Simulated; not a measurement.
## Resistivity from frozen vibrations: Zr(0001) with 2 thermally displaced layers, 2x2

How much do lattice vibrations at 300 K scatter the electrons of Zr? Layers with random displacements are laid between perfect leads, and the resistance is followed against their length. The measured value for the pure metal at this temperature is 43.3 µΩ cm (CRC Handbook of Chemistry and Physics, 84th ed., 2003, Electrical Resistivity of Pure Metals).

Main program and level: unnamed code; plane-wave DFT, PBE, PAW files; ballistic transport by layer matching (Landauer), zero bias; PAW set soft_1.

This is a report of a sequence of runs, with most program output left out.

## (1) Set-up

The cell holds 48 atoms: 48 Zr. Cell: a = 6.464 Å, b = 6.464 Å, c = 30.882 Å, α = 90.0°, β = 90.0°, γ = 120.0°. It derives from Zr. Regions: lead, 40 atoms (40 Zr); scattering region, 8 atoms (8 Zr). The structure is stacked along c, and the current runs across the ab planes.

## (2) With 2 displaced layers

Each atom of 2 layers is moved at random, by amounts drawn from a normal law 0.0761 Å wide in each direction from the Debye model (291 K) at 300 K. The layers about the cell's end stay perfect and serve as the lead. Disorder leaves little or no symmetry, which makes such runs dear. Energies from -0.05 to 0.05 eV in steps of 0.05 eV are too few for the program's thermal sum, so it prints no conductance; for a metal the transmission near the Fermi level serves, at a fraction of the cost.

Contents of input.yaml:

```yaml
crystal:
  lattice:
    - [6.464, 0.0, 0.0]
    - [-3.232, 5.5979882101, 0.0]
    - [0.0, 0.0, 30.882]
  atoms:
    - { symbol: Zr, position: [0.1666666667, 0.3333333333, 0.0416666667] }
    - { symbol: Zr, position: [0.1666666667, 0.8333333333, 0.0416666667] }
    - { symbol: Zr, position: [0.6666666667, 0.3333333333, 0.0416666667] }
    - { symbol: Zr, position: [0.6666666667, 0.8333333333, 0.0416666667] }
    - { symbol: Zr, position: [0.3333333333, 0.1666666667, 0.125] }
    - { symbol: Zr, position: [0.3333333333, 0.6666666667, 0.125] }
    - { symbol: Zr, position: [0.8333333333, 0.1666666667, 0.125] }
    - { symbol: Zr, position: [0.8333333333, 0.6666666667, 0.125] }
[... 36 atom lines left out ...]
    - { symbol: Zr, position: [0.3333333333, 0.1666666667, 0.9583333333] }
    - { symbol: Zr, position: [0.3333333333, 0.6666666667, 0.9583333333] }
    - { symbol: Zr, position: [0.8333333333, 0.1666666667, 0.9583333333] }
    - { symbol: Zr, position: [0.8333333333, 0.6666666667, 0.9583333333] }
kpoints:
  mp_grid: { grid: [4, 4, 1] }
hamiltonian:
  xc: pbe
  pseudopotentials: { kind: paw, paw: { folder: soft_1 } }
scf:
  occupations: { method: fermi_dirac, width: 0.1 }
output:
  transmission: { leads: [[0, 8]], kmesh: [8, 8], e_range: [-0.05, 0.05], de: 0.05 }
  write_potential: true
  write_density: true
  volumetric_format: npy
  elf: true
```

Command:

```
> dft run input.yaml --threads 4 --pin off --max-ram 15360MiB --backend cpu --events-out ev --progress --plain --runs-dir out
```

It took 15 min on 4 threads of Arm Neoverse V1, shared host; peak memory 7.3 GiB.

Numbers from this step:

- free energy: -200825.7165 eV
- energy at zero smearing: -200824.8408 eV
- Fermi energy: 13.96 eV
- cell area: 36.19 Å²
- transmission per spin nearest the Fermi level: 2.231
- open channels per spin nearest the Fermi level: 2.625
- step of the lead's potential: 9 meV

Per spin. Transmission, zone mean against energy, zero at the Fermi level:

```
energy (eV)  transmission, zone mean
    -0.0500                     2.54
     0.0000                     2.23
     0.0500                     2.31
```

Per spin. Open channels, zone mean, lead against energy, zero at the Fermi level:

```
energy (eV)  open channels, zone mean, lead
    -0.0500                            2.81
     0.0000                            2.62
     0.0500                            2.84
```

Transmission over k1 and k2. At 0.0000 eV from the Fermi level.

Values, 8 rows by 8 columns:
```
1.92 3.72 3.70 3.73 3.55 1.43 1.07 1.27
1.79 3.25 1.98 1.97 1.98 3.67 1.67 0.72
1.03 3.04 1.96 1.86 1.87 1.96 3.40 1.08
3.32 3.62 1.96 1.85 0.00 1.85 1.96 3.62
1.03 1.08 3.40 1.96 1.87 1.86 1.96 3.04
1.79 0.72 1.67 3.67 1.98 1.97 1.98 3.25
1.92 1.27 1.07 1.43 3.55 3.73 3.70 3.72
3.69 1.86 1.78 1.46 3.41 1.46 1.78 1.86
```
Columns: k1 (b1) from -0.5 to 0.375; rows upwards: k2 (b2) from -0.5 to 0.375.

Open channels over k1 and k2. At 0.0000 eV from the Fermi level.

Ten even steps from '0' (0.00) to '9' (4.00):
```
59999555
59555955
59555595
99550559
55955559
55595559
55559999
95559555
```
Columns: k1 (b1) from -0.5 to 0.375; rows upwards: k2 (b2) from -0.5 to 0.375.

Valence density in the ca plane at fractional y = 0.165, with atoms of Zr within 0.2 Å of it. It is the smooth field of the valence electrons, not physical close to the nuclei.

Ten even steps from '0' (0.1 e/Å³) to '9' (4.1 e/Å³), each cell a mean:
```
00013210000000000244200000000001231000000000
00169840000000002799510000000004896100000000
00389961000000002899610000000016998300000000
00269941000000001588400000000014996200000000
00024310000000000122100000000001342000000000
00000000000000000000000000000000000000000000
00000000000110000000000000000000000000011000
00000000000110000000000000000000000000001000
00001100000000000011000000000000110000000000
00136520000000000266310000000002563100000000
00279951000000001699720000000015997200000000
00289951000000001699820000000016998200000000
00147630000000000367410000000003674100000000
00012100000000000011100000000000121000000000
00000000000110000000000000000000000000001000
00000000000110000000000001100000000000011000
00000000000000000000000001100000000000000000
```
Columns run along c (16.0 Å, from fractional 0.24 to 0.76 of the cell), rows up along a (6.5 Å). Atoms in or near the plane, at fractional coordinates: Zr at (0.29, 0.33), Zr at (0.29, 0.83), Zr at (0.46, 0.33), Zr at (0.46, 0.86), Zr at (0.62, 0.33), Zr at (0.62, 0.83).

Electrostatic potential energy in the ca plane at fractional y = 0.165, with atoms of Zr within 0.2 Å of it. With pseudopotentials it is smooth inside the atoms' cores, unlike the true potential.

Values in eV, 9 rows by 16 columns, each cell a mean:
```
 10 -25  -6  13  12  11 -27 -15  12  10  13 -13 -19  12  12  13
  5 -41 -19  15  15  10 -37 -24  14  15  13 -29 -36  11  15  14
 11 -13   1  12   9  13  -5   2  14  10  13  -5  -9  13   9  13
 14  12  14   9  -2  13  14  14  12   2  12  14  13  13  -2   9
 12  -3   6  12   7  13   0   2  13   9  13   3   0  13   7  12
  6 -39 -17  14  15  12 -32 -28  13  15  13 -26 -33  11  15  14
  8 -33 -12  14  14  12 -25 -22  13  15  14 -21 -27  12  14  14
 13   6  11  10   3  13   8   8  12   5  13   9   7  13   3  10
 14  11  13   9   1  13   9  11   9  -3  12  12  11  13   0  10
```
Columns run along c (16.0 Å, from fractional 0.24 to 0.76 of the cell; values clipped at the 3rd and 97th percentile), rows up along a (6.5 Å). Atoms in or near the plane, at fractional coordinates: Zr at (0.29, 0.33), Zr at (0.29, 0.83), Zr at (0.46, 0.33), Zr at (0.46, 0.86), Zr at (0.62, 0.33), Zr at (0.62, 0.83).

ELF in the ca plane at fractional y = 0.165, with atoms of Zr within 0.2 Å of it. It is the smooth field of the valence electrons, not physical close to the nuclei.

Ten even steps from '0' (0.16) to '9' (0.76), each cell a mean:
```
20058720121001201698501100002102785002100022
41598982255556415977931443345228989514655562
51792594278888517935952687887249529715888873
41597893256566514999821676676239879514665662
20168840121112210476301321123104886102211122
12001101200210021000012000100210110021012001
03321124201441024211243002200242112330034201
03210013201330023100122001100331001230023101
11013300110000110133101100001200331011000002
30289961143223311799820332233116998203322232
41695693268777614965961477765149749615877773
41793694268778614954971588775149639715887873
30389971144334411799830454444117998304433342
11025410110100120144201110001101452012001012
03200012201320033100122002200221000231023101
03421134201441034200242024410342112430034201
12100001200210020011011013300210000121012001
```
Columns run along c (16.0 Å, from fractional 0.24 to 0.76 of the cell), rows up along a (6.5 Å). Atoms in or near the plane, at fractional coordinates: Zr at (0.29, 0.33), Zr at (0.29, 0.83), Zr at (0.46, 0.33), Zr at (0.46, 0.86), Zr at (0.62, 0.33), Zr at (0.62, 0.83).

Over the solved energies the transmission per spin lies between 2.23 and 2.54, out of 2.76 channels of the lead on average (up to 2.84).

## (3) With 6 displaced layers

Each atom of 6 layers is moved at random, by amounts drawn from a normal law 0.0761 Å wide in each direction from the Debye model (291 K) at 300 K. A fresh draw is used; the growth of the resistance with length is what counts.

System of this step: Zr(0001) with 6 thermally displaced layers, 2x2. The cell holds 64 atoms: 64 Zr. Cell: a = 6.464 Å, b = 6.464 Å, c = 41.176 Å, α = 90.0°, β = 90.0°, γ = 120.0°. It derives from Zr. Regions: lead, 40 atoms (40 Zr); scattering region, 24 atoms (24 Zr). The structure is stacked along c, and the current runs across the ab planes.

Contents of input.yaml:

```yaml
crystal:
  lattice:
    - [6.464, 0.0, 0.0]
    - [-3.232, 5.5979882101, 0.0]
    - [0.0, 0.0, 41.176]
  atoms:
    - { symbol: Zr, position: [0.1666666667, 0.3333333333, 0.03125] }
    - { symbol: Zr, position: [0.1666666667, 0.8333333333, 0.03125] }
    - { symbol: Zr, position: [0.6666666667, 0.3333333333, 0.03125] }
    - { symbol: Zr, position: [0.6666666667, 0.8333333333, 0.03125] }
    - { symbol: Zr, position: [0.3333333333, 0.1666666667, 0.09375] }
    - { symbol: Zr, position: [0.3333333333, 0.6666666667, 0.09375] }
    - { symbol: Zr, position: [0.8333333333, 0.1666666667, 0.09375] }
    - { symbol: Zr, position: [0.8333333333, 0.6666666667, 0.09375] }
[... 52 atom lines left out ...]
    - { symbol: Zr, position: [0.3333333333, 0.1666666667, 0.96875] }
    - { symbol: Zr, position: [0.3333333333, 0.6666666667, 0.96875] }
    - { symbol: Zr, position: [0.8333333333, 0.1666666667, 0.96875] }
    - { symbol: Zr, position: [0.8333333333, 0.6666666667, 0.96875] }
kpoints:
  mp_grid: { grid: [4, 4, 1] }
hamiltonian:
  xc: pbe
  pseudopotentials: { kind: paw, paw: { folder: soft_1 } }
scf:
  occupations: { method: fermi_dirac, width: 0.1 }
output:
  transmission: { leads: [[0, 8]], kmesh: [8, 8], e_range: [-0.05, 0.05], de: 0.05 }
  write_potential: true
  write_density: true
  volumetric_format: npy
```

The job ended after 21 min (4 threads; peak memory 12 GiB; 81 min of CPU time).

This step gave:

- free energy: -267766.9981 eV
- energy at zero smearing: -267765.8527 eV
- Fermi energy: 13.95 eV
- transmission per spin nearest the Fermi level: 1.722
- step of the lead's potential: 6 meV

Per spin. Transmission, zone mean against energy, zero at the Fermi level:

```
energy (eV)  transmission, zone mean
    -0.0500                     1.89
     0.0000                     1.72
     0.0500                     1.82
```

Over the solved energies the transmission per spin lies between 1.72 and 1.89, out of 2.76 channels of the lead on average (up to 2.84).

## (4) With 10 displaced layers

Each atom of 10 layers is moved at random, by amounts drawn from a normal law 0.0761 Å wide in each direction from the Debye model (291 K) at 300 K. A fresh draw is used; the growth of the resistance with length is what counts.

System of this step: Zr(0001) with 10 thermally displaced layers, 2x2. The cell holds 80 atoms: 80 Zr. Its edges and angles: a = 6.464 Å, b = 6.464 Å, c = 51.470 Å, α = 90.0°, β = 90.0°, γ = 120.0°. It derives from Zr. Regions: lead, 40 atoms (40 Zr); scattering region, 40 atoms (40 Zr). The structure is stacked along c, and the current runs across the ab planes.

Contents of input.yaml:

```yaml
crystal:
  lattice:
    - [6.464, 0.0, 0.0]
    - [-3.232, 5.5979882101, 0.0]
    - [0.0, 0.0, 51.47]
  atoms:
    - { symbol: Zr, position: [0.1666666667, 0.3333333333, 0.025] }
    - { symbol: Zr, position: [0.1666666667, 0.8333333333, 0.025] }
    - { symbol: Zr, position: [0.6666666667, 0.3333333333, 0.025] }
    - { symbol: Zr, position: [0.6666666667, 0.8333333333, 0.025] }
    - { symbol: Zr, position: [0.3333333333, 0.1666666667, 0.075] }
    - { symbol: Zr, position: [0.3333333333, 0.6666666667, 0.075] }
    - { symbol: Zr, position: [0.8333333333, 0.1666666667, 0.075] }
    - { symbol: Zr, position: [0.8333333333, 0.6666666667, 0.075] }
[... 68 atom lines left out ...]
    - { symbol: Zr, position: [0.3333333333, 0.1666666667, 0.975] }
    - { symbol: Zr, position: [0.3333333333, 0.6666666667, 0.975] }
    - { symbol: Zr, position: [0.8333333333, 0.1666666667, 0.975] }
    - { symbol: Zr, position: [0.8333333333, 0.6666666667, 0.975] }
kpoints:
  mp_grid: { grid: [4, 4, 1] }
hamiltonian:
  xc: pbe
  pseudopotentials: { kind: paw, paw: { folder: soft_1 } }
scf:
  occupations: { method: fermi_dirac, width: 0.1 }
output:
  transmission: { leads: [[0, 8]], kmesh: [8, 8], e_range: [-0.05, 0.05], de: 0.05 }
  write_potential: true
  write_density: true
  volumetric_format: npy
```

It took 31 min on 4 threads; peak memory 8.6 GiB.

Numbers from this step:

- free energy: -334708.2040 eV
- energy at zero smearing: -334706.7694 eV
- Fermi energy: 13.94 eV
- transmission per spin nearest the Fermi level: 1.476
- step of the lead's potential: 12.3 meV

Per spin. The transmission, zone mean by energy, zero at the Fermi level:

```
energy (eV)  transmission, zone mean
    -0.0500                     1.55
     0.0000                     1.48
     0.0500                     1.48
```

Over the solved energies the transmission per spin lies between 1.48 and 1.55, out of 2.76 channels of the lead on average (up to 2.84).

## (5) Resistance against length

This step: plane-wave DFT, PBE, PAW files; ballistic transport by layer matching (Landauer), zero bias; resistivity from the slope of the area resistance; PAW set soft_1.

Numbers from this step:

```yaml
resistivity: 54.88 µΩ cm
intercept: 0.01670 fΩ m²
scatter_about_the_fit: 0.01551 fΩ m²
```

Resistance, by row:

```
run  length (Å)      T  channels N  RA (fΩ m²)
 n2       5.147  2.359        2.76      0.2882
 n6       15.44  1.812        2.76      0.8861
n10       25.73  1.502        2.76       1.418
```

Table of area resistance by length of the displaced region:

```
length of the displaced region (Å)  area resistance (fΩ m²)
                              5.15                    0.288
                             15.44                    0.886
                             25.73                     1.42
```

The area resistance goes from 0.29 to 1.4 fΩ m² between 5.1 and 25.7 Å, a slope of 55 µΩ cm.

By hand from the end points: (1.418 − 0.2882) fΩ m² / (25.73 − 5.15) Å = 55 µΩ cm, since 1 fΩ m² per Å is 1000 µΩ cm.

## (6) Results

| Item | Value |
| --- | --- |
| resistivity from the slope | 54.9 µΩ cm |
| area resistance over 5.15 Å | 0.288 fΩ m² |
| area resistance over 15.4 Å | 0.886 fΩ m² |
| area resistance over 25.7 Å | 1.42 fΩ m² |

The slope gives 55 µΩ cm. The points scatter by 0.016 fΩ m² about the line, with one random draw a length in a 2x2 cell, so the slope is a rough value. The mean square of the displacements drawn is 0.73, 0.99 and 0.93 of the nominal one at the three lengths; with each resistance scaled back by that, the slope is 55 µΩ cm, the value used below. The current runs along the hexagonal axis, while the measured value below is not for that direction. Read with a model of isotropic scattering on a spherical Fermi surface and the lead's 0.59×10¹⁵ S/m², this slope means a mean free path near 24 Å; over these lengths the model's slope is 1.04 times its bulk resistivity, which would be 53 µΩ cm. Uncorrelated displacements put too much weight on short waves, which scatter strongly; with the sideways repeat of a small cell, one draw and three short lengths, the method is good to a factor of two or three. The measured value is 43.3 µΩ cm (CRC Handbook of Chemistry and Physics, 84th ed., 2003, Electrical Resistivity of Pure Metals); the scaled slope is 1.3 times that and the corrected value 1.2: fair for so small a cell.

[Logs are printed without paths, hosts, clocks, repeated set-up lines and the standing remarks that a program may print on its own settings, such as how far it seeks lower states.]

[Hosts, paths, dates, database ids (printed as entryN), source tags and the programs' standing remarks are cut or masked in the printed files.]
